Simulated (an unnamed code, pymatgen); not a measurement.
**Powder pattern of ZnInGaAgS4**

Space group I-4 (no. 82), a = 5.7523 Å, c = 10.8259 Å.

| site | atom | x | y | z |
| --- | --- | --- | --- | --- |
| 2b | In | 1/2 | 1/2 | 0 |
| 2d | Ag | 1/2 | 0 | 1/4 |
| 2c | Ga | 0 | 1/2 | 1/4 |
| 2a | Zn | 0 | 0 | 0 |
| 8g | S | 0.2089 | 0.7577 | 0.1312 |

The structure is made up (other elements in a known structure type) and was relaxed with DFT (PBEsol) in that symmetry; it need not be stable.

Predict the lines for Fe Kα (mean) X-rays, λ = 1.93735 Å, 5° to 60° (lines of intensity 2 or more), with isotropic B of 0.3 Å² (In), 0.3 Å² (Ag), 0.34 Å² (Ga), 0.36 Å² (Zn) and 0.55 Å² (S).

```csv
2θ (°),d (Å),I,hkl
21.986,5.0798,3.3,101
34.662,3.2518,100.0,112
36.949,3.0569,3.3,103
39.363,2.8762,14.1,200
41.944,2.7065,5.6,004
45.540,2.5028,4.2,211
56.888,2.0338,18.0,220
58.873,1.9710,33.3,204
```

The strongest lines are 112 at 34.66°, 204 at 58.87° and 220 at 56.89°. Calculated with pymatgen: kinematic powder X-ray diffraction, neutral independent atoms without anomalous dispersion, Lorentz-polarisation factor of an unpolarised beam without monochromator. In this Laue class inequivalent planes fall at the same angle; a line is named by one strong member, which may differ between radiations.

Measured cost of the runs behind these results (ZnInGaAgS4), all on 4 threads of Arm Neoverse V1, shared host:

| program | run | level | atoms | k-mesh | cutoff | wall time |
| --- | --- | --- | --- | --- | --- | --- |
| pymatgen | X-ray powder pattern | – | – | – | – | 1.4 s |
| unnamed code | cell relaxation | PBEsol | 8 | 6×6×6 | 420 eV | 77 s |

[Logs are printed without paths, hosts, clocks, repeated set-up lines and the standing remarks that a program may print on its own settings, such as how far it seeks lower states.]

[A formula made up here can match a known compound.]
